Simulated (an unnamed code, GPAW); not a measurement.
# Geometry or basis: what sets the conductance of an In chain with a P atom bridging one bond, part 2 of 4

Wanted: T(E) of an In chain with a P atom bridging one bond at a relaxed geometry in two programs, beside the unrelaxed structure.

GPAW 26.7.0 and the unnamed code; unnamed-code plane waves; relaxation of the junction with the lead ends held; PAW set soft_1 (the session's first sound run).

So far. Step 2 (Relaxation): The relaxation lowered the energy of the cell by 0.586 eV.

## Step 3: Plane-wave reference (PBE)

Plane waves give the reference curve, free of the bias of atom-centred orbitals.

This step: unnamed-code plane waves; Landauer transmission by layers, zero bias; PAW set soft_1 (unnamed code).

Contents of input.yaml:

```yaml
crystal:
  lattice:
    - [9.0, 0.0, 0.0]
    - [0.0, 9.0, 0.0]
    - [0.0, 0.0, 35.6]
  atoms:
    - { symbol: In, position: [0.5, 0.5, 0.0414325843] }
    - { symbol: In, position: [0.5, 0.5, 0.1242977528] }
    - { symbol: In, position: [0.5, 0.5, 0.2071629213] }
    - { symbol: In, position: [0.5, 0.5, 0.2900280899] }
    - { symbol: In, position: [0.6652543029, 0.3892879143, 0.3590631928] }
    - { symbol: In, position: [0.6160738074, 0.4783635616, 0.441066207] }
    - { symbol: P, position: [0.7582235245, 0.5229407166, 0.4980655085] }
    - { symbol: In, position: [0.6184062228, 0.5060342237, 0.5565232359] }
    - { symbol: In, position: [0.6946229446, 0.5233855756, 0.6401430797] }
    - { symbol: In, position: [0.5, 0.5, 0.7099719101] }
    - { symbol: In, position: [0.5, 0.5, 0.7928370787] }
    - { symbol: In, position: [0.5, 0.5, 0.8757022472] }
    - { symbol: In, position: [0.5, 0.5, 0.9585674157] }
kpoints:
  mp_grid: { grid: [1, 1, 2] }
hamiltonian:
  xc: pbe
  pseudopotentials: { kind: paw, paw: { folder: soft_1 } }
scf:
  occupations: { method: fermi_dirac, width: 0.1 }
output:
  transmission:
    leads: [[0, 1]]
    e_range: [-2, 2]
    de: 0.025
    kmesh: [1, 1]
    reduced_basis: true
  write_potential: true
  write_density: true
  volumetric_format: npy
  elf: true
```

Started as:

```console
> dft run input.yaml --threads 4 --pin off --max-ram 8192MiB --backend cpu --events-out ev --progress --plain --runs-dir out
```

Numbers of over 12 decimals in the logs are rounded to 6 here.

Log:

```text
[...]
Crystal: 13 atoms, lattice volume = 2883.600 Å³
Basis set: ecut = 420 eV, 56259 PW (Γ)
Bands: 97, of which v1, the nominal top of the filled ones, is band 81 counted from 1 (80 counted from 0)
Symmetry: 1 space group operations
[...]
k-points: 2
[...]
SCF iter   1: F=—  HF=-67919.436238 eV  |F-HF|=—  |Δ(HF+E_count)|=         —  Δρ=9.69e-3  dr2=1.11e1  ethr=3.10e-3  ⟨swp⟩=6.0  Hψ=673  notcnv=0
[...]
SCF iter  13: F=-67916.979457 eV  HF=-67916.979457 eV  |F-HF|=3.13e-8  |Δ(HF+E_count)|=   1.42e-8  Δρ=1.04e-6  dr2=9.76e-8  ethr=6.21e-11  ⟨swp⟩=7.0  Hψ=631  notcnv=0
SCF 1 converged in 13 iterations: F = -67916.979457 eV  dr2 = 9.76e-8
[...]
transmission: 45 of 270 steps passed
transmission: 90 of 270 steps passed
[...]
transmission: 270 of 270 steps passed
WARN: The output density's exchange-correlation potential varies sharply where the density is thin. Do not read a vacuum level from v_tot or v_xc, or from such a field of the output density. On a cell that repeats whose density bears no net charge and no dipole along the vacuum's axis use v_es (v_loc + v_h of the components); under efield.dipole_correction with no amplitude use v_es + v_field, which holds any externa [...]
SCF converged after 13 iterations
Free energy (F): -67916.979457 eV
[...]
Internal energy: -67916.222826 eV  (E = F + TS)
E sigma→0 (E₀):  -67916.601142 eV
Entropy (-TS):   -0.756632 eV (-58.202 meV/atom)
Fermi energy:    -1.916918 eV
[...]
--- Band table (eV) ---
  k-point 0: bands = [... 77 lower, -2.0618, -2.0393, -2.0357, -1.9433, -1.8761, -1.7523, -1.6460, -1.4716, ... 12 higher]
  k-point 1: bands = [... 77 lower, -2.0581, -2.0380, -1.9724, -1.9462, -1.8834, -1.7433, -1.6702, -1.5005, ... 12 higher]
--- Transmission ---
  basis      : 717 plane waves across, 45 finite elements along
  points     : 1, standing for a mesh of 1 x 1
  filling    : by the input's occupations and mesh, since the crystals that have channels conduct as metals do. If one of these is a semiconductor, that mesh has misplaced its level
  energies   : 161 from -2.000000 to 2.000000 eV about the Fermi level, 0.025000 eV apart; the leads are filled to 0.000000 eV, and channels, transmission and decay are at 0.000000 eV
  crystal 0  : In1, at the sites [0, 1], period 2.9500 Å, over 23.60 Å; its Hamiltonian steps by up to 31.9 meV: too much for a lead, lay more layers or, if its atoms are ordered, name the step of that order
    offset         : up to 0.0000 Å between an atom of the period and one for which it stands
    filled         : 21.6 meV over the level at which it is neutral
    channels       : 3.000000e0 a spin
    conductance    : 2.8678e14 S/m² at 300 K; may be off by some 0.0 % by where its bands' edges are placed, 0.1 % from the distance to neutral
  junction   : crystal 0 to crystal 0, -0.00 to 32.65 Å
    transmission   : 3.142554e-1 a spin
    error estimate : 7.978707e-5 a spin from the reduction of the transverse basis, at the most 3.458693e-3 at 1.975000 eV
    conductance    : 2.9465e13 S/m² at 300 K (2.9469e13 on every other energy)
    error estimate : 0.0 % from the energy spacing and 0.0 % from band edges of the leads and from resonances (wavevectors taken as independent; lower de), 0.0 % from the reduction of the transverse basis, 21.0 % from the steps of its leads' Hamiltonians or their offsets (lay more layers), 7.5 % from the distance to neutral
    resistance     : 3.0453e-2 Ω µm² beyond half of each lead's own
```

Elapsed: 58 s, on 4 threads of Intel Xeon Platinum 8375C at 2.90GHz (Ice Lake), shared host; peak memory 3.2 GiB; 3.2 min of CPU time.

Reading the cycles: dr2 is the Hartree energy of the density residual (eV), the measure of convergence; HF is the Harris–Foulkes estimate of the energy, which meets the free energy F at convergence.

Numbers from this step:

- free energy: -67916.9795 eV
- lead level: 0 eV from the Fermi level
- transmission at the Fermi level (one spin): 0.3143
- open channels of the lead at the Fermi level (one spin): 3
- step of the potential along the lead: 31.9 meV
- offset of the lead: 0 Å
- filling of the lead less its bulk value, in size: 21.6 meV
- conductance: 0.3080 G₀

One spin. The transmission, zone mean by energy, zero at the Fermi level:

```
energy (eV)  transmission, zone mean
     -2.000                   2.0e-5
     -1.900                        0
     -1.800                        0
     -1.700                        0
     -1.600                        0
     -1.500                        0
     -1.400                        0
     -1.300                        0
     -1.225                    0.991
     -1.200                    0.909
     -1.100                    0.369
     -1.000                   0.0165
     -0.900                   0.0234
     -0.800                   0.0450
     -0.700                   0.0469
     -0.600                   0.0415
     -0.500                   0.0348
     -0.400                   0.0288
     -0.300                   0.0240
     -0.200                   0.0208
     -0.100                    0.183
      0.000                    0.314
      0.100                    0.388
      0.200                    0.426
      0.300                    0.447
      0.400                    0.466
      0.500                    0.488
      0.600                    0.513
      0.700                    0.539
      0.800                    0.569
      0.900                    0.606
      1.000                    0.658
      1.100                    0.728
      1.200                    0.821
      1.300                    0.935
      1.400                     1.05
      1.500                     1.10
      1.600                     1.06
      1.700                     1.13
      1.800                     1.34
      1.900                     1.53
      1.950                     1.60
      2.000                     1.67
```

One spin. The open channels, zone mean by energy, zero at the Fermi level:

```csv
energy (eV),"open channels, zone mean"
-2.000,1
-1.900,0
-1.800,0
-1.700,0
-1.600,0
-1.500,0
-1.400,0
-1.300,0
-1.200,1
-1.100,1
-1.000,1
-0.900,1
-0.800,1
-0.700,1
-0.600,1
-0.500,1
-0.400,1
-0.300,1
-0.200,1
-0.100,3
0.000,3
0.100,3
0.200,3
0.300,3
0.400,3
0.500,3
0.600,3
0.700,3
0.800,3
0.900,3
1.000,3
1.100,3
1.200,3
1.300,3
1.400,3
1.500,3
1.600,3
1.700,3
1.800,3
1.900,3
2.000,3
```

Crystal 0, spin -, k parallel (0, 0); distinct values, listed up to 1.5 1/Å. The Im kz of the slowest decaying states by energy, zero at the Fermi level:

```csv
energy (eV),decay 1 (Å⁻¹),decay 2 (Å⁻¹),decay 3 (Å⁻¹),decay 4 (Å⁻¹)
-2.0000,0.629,0.630,1.10,1.22
-1.7500,0.0380,0.587,0.587,1.07
-1.5000,0.0381,0.540,0.541,1.04
-1.2500,0.00775,0.488,0.489,1.01
-1.0000,0.429,0.430,0.972,1.11
-0.7500,0.359,0.360,0.936,1.08
-0.5000,0.270,0.271,0.900,1.04
-0.2500,0.127,0.129,0.861,1.01
0.0000,0.821,0.979,1.10,1.10
0.2500,0.779,0.944,1.07,1.07
0.5000,0.735,0.908,1.04,1.04
0.7500,0.688,0.871,1.01,1.01
1.0000,0.637,0.832,0.982,0.982
1.2500,0.583,0.791,0.950,0.950
1.5000,0.522,0.748,0.917,0.917
1.7500,0.453,0.702,0.880,0.883
2.0000,0.373,0.653,0.840,0.847
```

Crystal 0, spin -, k parallel (0, 0). The Re kz of states that move upwards by energy, zero at the Fermi level:

```csv
energy (eV),channel 1 (Å⁻¹),channel 2 (Å⁻¹),channel 3 (Å⁻¹)
-2.000,1.06,-,-
-1.900,-,-,-
-1.800,-,-,-
-1.700,-,-,-
-1.600,-,-,-
-1.500,-,-,-
-1.400,-,-,-
-1.300,-,-,-
-1.200,-1.05,-,-
-1.100,-1.03,-,-
-1.000,-1.01,-,-
-0.900,-1.00,-,-
-0.800,-0.990,-,-
-0.700,-0.979,-,-
-0.600,-0.968,-,-
-0.500,-0.957,-,-
-0.400,-0.947,-,-
-0.300,-0.937,-,-
-0.200,-0.927,-,-
-0.100,-0.917,0.134,0.136
0.000,-0.908,0.203,0.205
0.100,-0.898,0.254,0.255
0.200,-0.889,0.297,0.298
0.300,-0.879,0.335,0.335
0.400,-0.870,0.368,0.369
0.500,-0.861,0.400,0.400
0.600,-0.852,0.429,0.430
0.700,-0.842,0.456,0.457
0.800,-0.833,0.482,0.483
0.900,-0.825,0.507,0.508
1.000,-0.816,0.531,0.532
1.100,-0.807,0.554,0.555
1.200,-0.798,0.577,0.577
1.300,-0.789,0.598,0.599
1.400,-0.781,0.619,0.620
1.500,-0.772,0.640,0.641
1.600,-0.764,0.660,0.661
1.700,-0.755,0.680,0.680
1.800,-0.747,0.699,0.700
1.900,-0.738,0.718,0.719
2.000,-0.730,0.737,0.738
```

The electrostatic potential energy of an electron (with the applied field's), less the Fermi level, planar mean oscillates, so the rows of the table below give means over windows of 2.82 Å about each position, cut where the curve ends. Its maxima inside the range that stand out by 2 % of the span (Å: eV): 3.0: 3.28, 5.9: 3.28, 8.9: 3.22, 11.6: 2.95, 14.4: 3.35, 16.9: 3.47, 18.7: 3.53, 21.2: 3.39, 24.0: 2.96, 26.7: 3.23, 29.7: 3.28, 32.6: 3.28. Its minima: 1.5: 1.62, 4.5: 1.63, 7.4: 1.60, 10.4: 1.55, 12.8: 1.60, 15.6: 1.96, 17.7: 2.69, 19.9: 1.94, 22.8: 1.59, 25.2: 1.55, 28.2: 1.60, 31.1: 1.63, 34.1: 1.62.

Table of electrostatic potential energy of an electron (with the applied field's), less the Fermi level, planar mean by z; means over each step:

| z (Å) | electrostatic potential energy of an electron (with the applied field's), less the Fermi level, planar mean (eV) |
| --- | --- |
| 1.41 | 2.45 |
| 4.23 | 2.46 |
| 7.05 | 2.44 |
| 9.87 | 2.39 |
| 12.69 | 2.38 |
| 15.51 | 2.74 |
| 18.33 | 2.93 |
| 21.15 | 2.67 |
| 23.97 | 2.16 |
| 26.79 | 2.48 |
| 29.61 | 2.53 |
| 32.43 | 2.53 |
| 35.25 | 2.27 |

The valence density, planar mean oscillates, so the rows of the table below give means over windows of 2.97 Å about each position, cut where the curve ends. Its maxima inside the range that stand out by 2 % of the span (Å: e/Å³): 1.5: 0.140, 4.5: 0.140, 7.4: 0.139, 10.4: 0.139, 12.8: 0.140, 15.7: 0.139, 17.4: 0.0370, 19.9: 0.138, 22.8: 0.139, 25.2: 0.139, 28.2: 0.139, 31.1: 0.140, 34.1: 0.140. Its minima: 3.0: 0.0117, 5.9: 0.0119, 8.9: 0.0119, 11.6: 0.0188, 14.2: 0.0117, 16.8: 0.0284, 18.8: 0.0268, 21.4: 0.0111, 24.0: 0.0183, 26.7: 0.0119, 29.7: 0.0119, 32.6: 0.0117.

Table of valence density, planar mean by z; means over each step:

```
z (Å)  valence density, planar mean (e/Å³)
 1.49                               0.0541
 4.46                               0.0541
 7.42                               0.0542
10.39                               0.0560
13.36                               0.0547
16.33                               0.0626
19.30                               0.0613
22.27                               0.0543
25.24                               0.0557
28.21                               0.0542
31.18                               0.0541
34.15                               0.0570
```

Electrostatic potential energy in the ca plane at fractional y = 0.506, with atoms of In and P within 0.2 Å of it. With pseudopotentials it is smooth inside the atoms' cores, unlike the true potential.

Values in eV, 13 rows by 16 columns, each cell a mean:
```
  2   2   1   1   1   2   2   2   2   2   2   2   2   1   1   1
  2   1   1   1   1   1   2   2  -2  -6   2   2   1   0  -1   1
  1   1   1   0  -1   0   0   0 -19 -35  -3  -1   0  -8 -18  -2
  1   0   0  -3  -7  -1  -9 -15 -21 -35 -11 -19  -4 -24 -39  -9
  0  -5  -3  -5 -10  -2 -26 -37  -8  -7 -24 -39 -10 -20 -35  -7
 -5 -30 -21  -2  -3  -1 -21 -33  -4   1 -19 -36  -7  -4  -9  -5
 -8 -38 -29  -1   1   1  -4  -8   0   1  -4  -8   0   1   0  -7
 -3 -22 -15   0   1   2   1   0   1   2   1   0   2   2   1  -2
  0  -2  -1   1   2   2   2   2   2   2   2   2   2   2   2   1
  1   1   1   1   2   2   2   2   2   2   2   2   2   2   2   1
  1   1   1   2   2   2   2   2   2   2   2   2   2   2   2   1
  2   1   1   2   2   2   2   2   2   2   2   2   2   2   2   2
  2   2   2   2   2   2   2   2   2   2   2   2   2   2   2   2
```
Columns run along c (16.0 Å, from fractional 0.24 to 0.69 of the cell; values clipped at the 3rd and 97th percentile), rows up along a (9.0 Å). Atoms in or near the plane, at fractional coordinates: In at (0.29, 0.50), P at (0.50, 0.76), In at (0.56, 0.62), In at (0.64, 0.69).

Valence density in the ca plane at fractional y = 0.506, with atoms of In and P within 0.2 Å of it. It is the smooth field of the valence electrons, not physical close to the nuclei.

Values in units of 1e0 e/Å³, 13 rows by 16 columns, each cell a mean:
```
0.0 0.0 0.0 0.0 0.0 0.0 0.0 0.0 0.0 0.0 0.0 0.0 0.0 0.0 0.0 0.0
0.0 0.0 0.0 0.0 0.0 0.0 0.0 0.0 0.2 0.3 0.1 0.0 0.0 0.0 0.1 0.0
0.0 0.0 0.0 0.0 0.1 0.0 0.0 0.1 0.5 0.5 0.2 0.1 0.1 0.3 0.9 0.1
0.0 0.0 0.0 0.1 0.2 0.1 0.3 0.7 0.6 0.5 0.5 0.9 0.2 1.8 5.6 0.3
0.1 0.2 0.2 0.2 0.3 0.2 2.1 4.5 0.4 0.4 1.9 6.2 0.5 1.2 3.7 0.3
0.2 2.6 1.3 0.1 0.1 0.1 1.5 3.2 0.2 0.1 1.2 4.0 0.3 0.2 0.3 0.3
0.3 5.8 2.9 0.1 0.0 0.0 0.2 0.3 0.1 0.0 0.1 0.3 0.1 0.0 0.0 0.3
0.2 1.3 0.7 0.1 0.0 0.0 0.0 0.0 0.0 0.0 0.0 0.0 0.0 0.0 0.0 0.1
0.0 0.1 0.1 0.0 0.0 0.0 0.0 0.0 0.0 0.0 0.0 0.0 0.0 0.0 0.0 0.0
0.0 0.0 0.0 0.0 0.0 0.0 0.0 0.0 0.0 0.0 0.0 0.0 0.0 0.0 0.0 0.0
0.0 0.0 0.0 0.0 0.0 0.0 0.0 0.0 0.0 0.0 0.0 0.0 0.0 0.0 0.0 0.0
0.0 0.0 0.0 0.0 0.0 0.0 0.0 0.0 0.0 0.0 0.0 0.0 0.0 0.0 0.0 0.0
0.0 0.0 0.0 0.0 0.0 0.0 0.0 0.0 0.0 0.0 0.0 0.0 0.0 0.0 0.0 0.0
```
Columns run along c (16.0 Å, from fractional 0.24 to 0.69 of the cell), rows up along a (9.0 Å). Atoms in or near the plane, at fractional coordinates: In at (0.29, 0.50), P at (0.50, 0.76), In at (0.56, 0.62), In at (0.64, 0.69).

ELF in the ca plane at fractional y = 0.506, with atoms of In and P within 0.2 Å of it. It is the smooth field of the valence electrons, not physical close to the nuclei.

Values, 13 rows by 16 columns, each cell a mean:
```
0.00 0.00 0.02 0.11 0.11 0.03 0.01 0.14 0.51 0.61 0.29 0.03 0.05 0.39 0.57 0.38
0.02 0.02 0.09 0.29 0.30 0.10 0.05 0.27 0.78 0.86 0.53 0.08 0.15 0.54 0.58 0.57
0.07 0.05 0.16 0.38 0.35 0.23 0.17 0.34 0.72 0.51 0.61 0.18 0.29 0.38 0.32 0.50
0.18 0.17 0.26 0.33 0.28 0.34 0.28 0.27 0.64 0.42 0.46 0.25 0.37 0.24 0.09 0.39
0.34 0.27 0.34 0.32 0.26 0.41 0.23 0.11 0.51 0.65 0.24 0.07 0.39 0.25 0.16 0.36
0.37 0.21 0.27 0.38 0.23 0.47 0.29 0.18 0.33 0.40 0.25 0.15 0.48 0.30 0.27 0.39
0.36 0.09 0.20 0.43 0.17 0.45 0.49 0.32 0.25 0.19 0.30 0.37 0.62 0.23 0.26 0.41
0.40 0.27 0.32 0.46 0.10 0.29 0.61 0.41 0.13 0.05 0.27 0.54 0.58 0.11 0.23 0.46
0.33 0.38 0.45 0.38 0.06 0.11 0.37 0.22 0.03 0.01 0.10 0.36 0.30 0.04 0.15 0.46
0.14 0.27 0.32 0.17 0.03 0.02 0.08 0.03 0.00 0.00 0.01 0.07 0.06 0.01 0.05 0.22
0.04 0.07 0.07 0.03 0.00 0.00 0.00 0.00 0.00 0.00 0.00 0.00 0.00 0.00 0.00 0.02
0.01 0.01 0.00 0.00 0.00 0.00 0.00 0.00 0.02 0.02 0.01 0.00 0.00 0.00 0.00 0.00
0.00 0.00 0.00 0.01 0.01 0.00 0.00 0.04 0.15 0.20 0.08 0.01 0.01 0.10 0.15 0.04
```
Columns run along c (16.0 Å, from fractional 0.24 to 0.69 of the cell), rows up along a (9.0 Å). Atoms in or near the plane, at fractional coordinates: In at (0.29, 0.50), P at (0.50, 0.76), In at (0.56, 0.62), In at (0.64, 0.69).

The largest of the program's own error estimates on the conductance is 21 %. T at the Fermi level is 0.314; the potential still steps by 31.9 meV from one lead period to the next, more than the program accepts for a lead, so the cell is too short for a firm reference, and the program's own error estimates apply.

(Continued in part 3 of 4.)

[Logs are printed without paths, hosts, clocks, repeated set-up lines and the standing remarks that a program may print on its own settings, such as how far it seeks lower states.]

[Hosts, paths, dates, database ids (printed as entryN), source tags and the programs' standing remarks are cut or masked in the printed files.]
